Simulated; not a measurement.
# Tc(0001) / 5.0 Å / 2 layers Al(111) / 5.0 Å / Tc(0001): current against voltage, part 2 of 2

Does scattering inside the middle film matter for Tc(0001) / 5.0 Å / 2 layers Al(111) / 5.0 Å / Tc(0001)?

unnamed code; plane-wave DFT, PBE, PAW files; density and current solved under bias between two reservoirs (Landauer), atoms on ideal sites; PAW set dft+soft_1.

So far. Step 2 (With a voltage probe of 50 meV): The biased cycles converged, and the potential of a lead differs from one period to the next by at most 54 meV, more than the few hundredths of an eV wanted.

## 3. Coherent transport alone

The probe is taken away, which leaves coherent transport: elastic scattering and the film's resonances stay, the loss of phase and energy in the film goes, and states bound in the film are filled by rule, by the side they lie on.

input.yaml

```yaml
crystal:
  lattice:
    - [2.74, 0.0, 0.0]
    - [-1.37, 2.3729096064, 0.0]
    - [0.0, 0.0, 74.9284693396]
  atoms:
    - { symbol: Tc, position: [0.3333333333, 0.6666666667, 0.0934224342] }
    - { symbol: Tc, position: [0.6666666667, 0.3333333333, 0.1227704247] }
    - { symbol: Tc, position: [0.3333333333, 0.6666666667, 0.1521184151] }
    - { symbol: Tc, position: [0.6666666667, 0.3333333333, 0.1814664055] }
    - { symbol: Tc, position: [0.3333333333, 0.6666666667, 0.2108143959] }
    - { symbol: Tc, position: [0.6666666667, 0.3333333333, 0.2401623863] }
    - { symbol: Tc, position: [0.3333333333, 0.6666666667, 0.2695103767] }
    - { symbol: Tc, position: [0.6666666667, 0.3333333333, 0.2988583672] }
    - { symbol: Tc, position: [0.3333333333, 0.6666666667, 0.3282063576] }
    - { symbol: Tc, position: [0.6666666667, 0.3333333333, 0.357554348] }
    - { symbol: Tc, position: [0.3333333333, 0.6666666667, 0.3869023384] }
    - { symbol: Tc, position: [0.6666666667, 0.3333333333, 0.4162503288] }
    - { symbol: Al, position: [0.0, 0.0, 0.482980639] }
    - { symbol: Al, position: [0.3333333333, 0.6666666667, 0.517019361] }
    - { symbol: Tc, position: [0.6666666667, 0.3333333333, 0.5837496712] }
    - { symbol: Tc, position: [0.3333333333, 0.6666666667, 0.6130976616] }
    - { symbol: Tc, position: [0.6666666667, 0.3333333333, 0.642445652] }
    - { symbol: Tc, position: [0.3333333333, 0.6666666667, 0.6717936424] }
    - { symbol: Tc, position: [0.6666666667, 0.3333333333, 0.7011416328] }
    - { symbol: Tc, position: [0.3333333333, 0.6666666667, 0.7304896233] }
    - { symbol: Tc, position: [0.6666666667, 0.3333333333, 0.7598376137] }
    - { symbol: Tc, position: [0.3333333333, 0.6666666667, 0.7891856041] }
    - { symbol: Tc, position: [0.6666666667, 0.3333333333, 0.8185335945] }
    - { symbol: Tc, position: [0.3333333333, 0.6666666667, 0.8478815849] }
    - { symbol: Tc, position: [0.6666666667, 0.3333333333, 0.8772295753] }
    - { symbol: Tc, position: [0.3333333333, 0.6666666667, 0.9065775658] }
kpoints:
  mp_grid: { grid: [8, 8, 1] }
hamiltonian:
  xc: pbe
  pseudopotentials: { kind: paw, paw: { Al: "soft_1/Al.paw" } }
scf:
  occupations: { method: fermi_dirac, width: 0.1 }
  max_iter: 80
output:
  current_voltage:
    leads: [[5, 7], [19, 21]]
    bias: [0.5]
    kmesh: [16, 16]
    de: 0.036
    electrode_ends: [11, 14]
  write_potential: true
  write_density: true
  volumetric_format: npy
```

Started as:

```console
> dft run input.yaml --threads 4 --pin off --max-ram 15360MiB --backend cpu --events-out ev --progress --plain --runs-dir out
```

Numbers of over 12 decimals in the logs are rounded to 6 here.

The log of the run:

```text
[...]
Crystal: 26 atoms, lattice volume = 487.168 Å³
Basis set: ecut = 500 eV, 12033 PW (Γ)
Bands: 220, of which v1, the nominal top of the filled ones, is band 183 counted from 1 (182 counted from 0)
Symmetry: 6 space group operations
[...]
k-points: 10 of 64 (time reversal used)
[...]
SCF iter   1: F=—  HF=-130636.642319 eV  |F-HF|=—  |Δ(HF+E_count)|=         —  Δρ=5.57e-2  dr2=1.16e3  ethr=3.10e-3  ⟨swp⟩=7.3  Hψ=8690  notcnv=0
[...]
SCF iter  13: F=-130623.866268 eV  HF=-130623.866268 eV  |F-HF|=3.23e-8  |Δ(HF+E_count)|=   1.55e-8  Δρ=3.83e-7  dr2=3.30e-8  ethr=2.73e-11  ⟨swp⟩=7.6  Hψ=5906  notcnv=0
SCF 1 converged in 13 iterations: F = -130623.866268 eV  dr2 = 3.30e-8
[...]
bias +0 V, iteration  1: dr2 2.94e-1 eV, mean Fermi level 15.3307 eV
bias +0 V, iteration  2: dr2 2.77e-3 eV, mean Fermi level 15.3322 eV
bias +0 V, iteration  3: dr2 1.06e-4 eV, mean Fermi level 15.3325 eV
bias +0 V, iteration  4: dr2 4.78e-6 eV, mean Fermi level 15.3325 eV
bias +0 V, iteration  5: dr2 1.57e-7 eV, mean Fermi level 15.3325 eV
bias +0 V, iteration  6: dr2 1.44e-8 eV, mean Fermi level 15.3325 eV
bias +0.5 V, iteration  1: dr2 1.18e3 eV, mean Fermi level 15.3439 eV
bias +0.5 V, iteration  2: dr2 2.69e1 eV, mean Fermi level 15.3443 eV
bias +0.5 V, iteration  3: dr2 1.27e0 eV, mean Fermi level 15.3441 eV
bias +0.5 V, iteration  4: dr2 1.73e-2 eV, mean Fermi level 15.3462 eV
bias +0.5 V, iteration  5: dr2 3.36e-3 eV, mean Fermi level 15.3455 eV
bias +0.5 V, iteration  6: dr2 1.11e-4 eV, mean Fermi level 15.3458 eV
bias +0.5 V, iteration  7: dr2 1.12e-5 eV, mean Fermi level 15.3458 eV
bias +0.5 V, iteration  8: dr2 7.32e-7 eV, mean Fermi level 15.3458 eV
bias +0.5 V, iteration  9: dr2 4.10e-8 eV, mean Fermi level 15.3458 eV
transmission: 162 of 1620 steps passed
transmission: 324 of 1620 steps passed
[...]
transmission: 1620 of 1620 steps passed
[...]
SCF converged after 13 iterations
Free energy (F): -130623.866268 eV
[...]
Internal energy: -130623.043195 eV  (E = F + TS)
E sigma→0 (E₀):  -130623.454731 eV
Entropy (-TS):   -0.823073 eV (-31.657 meV/atom)
Fermi energy:    15.325182 eV
[...]
--- Band table (eV; the first three rows and the last of 10) ---
  k-point 0: bands = [... 179 lower, 14.3246, 14.3246, 14.3246, 14.3246, 14.4301, 14.4301, 14.4301, 14.4301, ... 33 higher]
  k-point 1: bands = [... 179 lower, 14.4746, 14.4746, 14.5128, 14.5129, 14.5789, 14.6043, 14.6097, 14.6097, ... 33 higher]
  k-point 2: bands = [... 179 lower, 14.7880, 14.7882, 14.8842, 14.8842, 15.1227, 15.1227, 15.3603, 15.3603, ... 33 higher]
  k-point 9: bands = [... 179 lower, 15.1520, 15.1844, 15.1849, 15.2845, 15.2847, 15.4600, 15.4602, 15.7841, ... 33 higher]
--- Current–voltage curve ---
[...]
electrodes : end at 31.19 and 43.74 Å
  density    : 377 bands, filled at a thermal energy of 1.000e-1 eV; current at 300 K
[...]
At 0 V the conductance is 4.4342e-6 S, 6.8200e13 S/m².
  At 0.5 V, more electrons lie in bound states, which couple to no lead and are filled by their side, than have moved since 0 V: before a thin film that holds them the field can be low. See output.current_voltage.electrode_ends.
```

The job ended after 5.7 min (4 threads of AMD EPYC 9R14 (Zen 4), shared host; peak memory 5.5 GiB).

This step gave:

```
conductance at 0 V                        : 6.82e13 S/m²
conductance at 0 V per cell               : 0.05723 G₀
current at 0.5 V                          : 6.68e-7 A
voltage drop at 0.5 V                     : 0.4934 V
I/V at the lowest positive bias, per cell : 0.01724 G₀
```

Cell area 6.502 Å². Current through one cell, I against bias:

```tsv
bias (V)	current through one cell, I (μA)
0.000	0
0.500	0.668
```

Curves for up to five of the biases; the window between the two Fermi levels is ±V/2. Table of transmission per spin, zone mean by energy, zero at the mean Fermi level; read off at these points:

```tsv
energy (eV)	0 V	0.5 V
-0.540	-	0.0182
-0.504	-	0.0122
-0.468	-	0.0103
-0.432	-	0.0218
-0.396	-	0.0129
-0.360	-	0.00858
-0.324	-	0.00925
-0.288	0.0394	0.0459
-0.252	0.0319	0.0207
-0.216	0.0235	0.0307
-0.180	0.0792	0.0276
-0.144	0.0290	0.0352
-0.108	0.0148	0.0209
-0.072	0.0151	0.0110
-0.036	0.0298	0.00365
0.000	0.0726	0.00422
0.036	0.0790	0.0105
0.072	0.0734	0.0244
0.108	0.0234	0.00628
0.144	0.0125	0.0150
0.180	0.0116	0.0163
0.216	0.0110	0.0166
0.252	0.0106	0.0187
0.288	0.0208	0.0200
0.324	-	0.0225
0.360	-	0.0213
0.396	-	0.0257
0.432	-	0.0289
0.468	-	0.0182
0.504	-	0.0136
0.540	-	0.0226
```

The open channels of the leads at 0 V, zone mean by energy, zero at the Fermi level:

```tsv
energy (eV)	channels left	channels right
-0.288	1.54	1.54
-0.252	1.56	1.56
-0.216	1.61	1.61
-0.180	1.52	1.52
-0.144	1.56	1.56
-0.108	1.52	1.52
-0.072	1.38	1.38
-0.036	1.38	1.38
0.000	1.55	1.55
0.036	1.59	1.59
0.072	1.48	1.48
0.108	1.55	1.55
0.144	1.5	1.5
0.180	1.41	1.41
0.216	1.41	1.41
0.252	1.41	1.41
0.288	1.45	1.45
```

The Hartree potential energy less that at 0 V, planar mean, 0.5 V by z:

```tsv
z (Å)	Hartree potential energy less that at 0 V, planar mean, 0.5 V (eV)
0.0	0.0129
2.5	0.135
5.0	0.248
7.5	0.263
10.0	0.263
12.5	0.263
15.0	0.263
17.5	0.262
20.0	0.261
22.5	0.261
25.0	0.259
27.5	0.258
30.0	0.257
32.5	0.243
35.0	-0.0927
37.5	-0.125
40.0	-0.101
42.5	-0.225
45.0	-0.230
47.5	-0.232
50.0	-0.233
52.5	-0.235
55.0	-0.234
57.5	-0.235
60.0	-0.237
62.5	-0.237
65.0	-0.237
67.5	-0.237
70.0	-0.218
72.5	-0.106
```

The conductance at 0 V is 6.8e13 S/m², 21 % over the 5.6e13 S/m² of the last finished run.

## 4. Outcome

```yaml
conductance_at_0_v_with_the_probe: 5.6e13 S/m²
current_density_at_0p5_v_with_the_probe: 1.05e13 A/m²
voltage_drop_at_0p5_v_with_the_probe: 0.493 V
```

With the voltage probe the junction passes 1.0e13 A/m² at 0.5 V and has a conductance of 5.6e13 S/m² at 0 V. With 0.047 G0 per surface cell the junction is in the tunnelling regime. 98.6 % of the bias falls between the cuts in the two leads at 0.5 V, the rest at the reservoirs. The conductance at 0 V is 2.7 times I/V at 0.5 V: with the probe the transmission lists the coherent part alone, so this isn't traced here. The leads' potential fails to repeat by up to 54 meV, more than the few hundredths of an eV wanted. On every other k-point the current with the probe differs by up to 27 % (at 0.5 V), so the mesh isn't converged. On every other k-point the current without the probe differs by up to 31 % (at 0.5 V), so the mesh isn't converged. With the voltage probe the current at 0.5 V is 1.02 times that of coherent transport alone, a difference no larger than the currents' own change on the half mesh. Al(111) is compressed by 4.3 % in plane to fit Tc(0001), at its own atomic volume.

[Logs are printed without paths, hosts, clocks, repeated set-up lines and the standing remarks that a program may print on its own settings, such as how far it seeks lower states.]

[Hosts, paths, dates, database ids (printed as entryN), source tags and the programs' standing remarks are cut or masked in the printed files.]
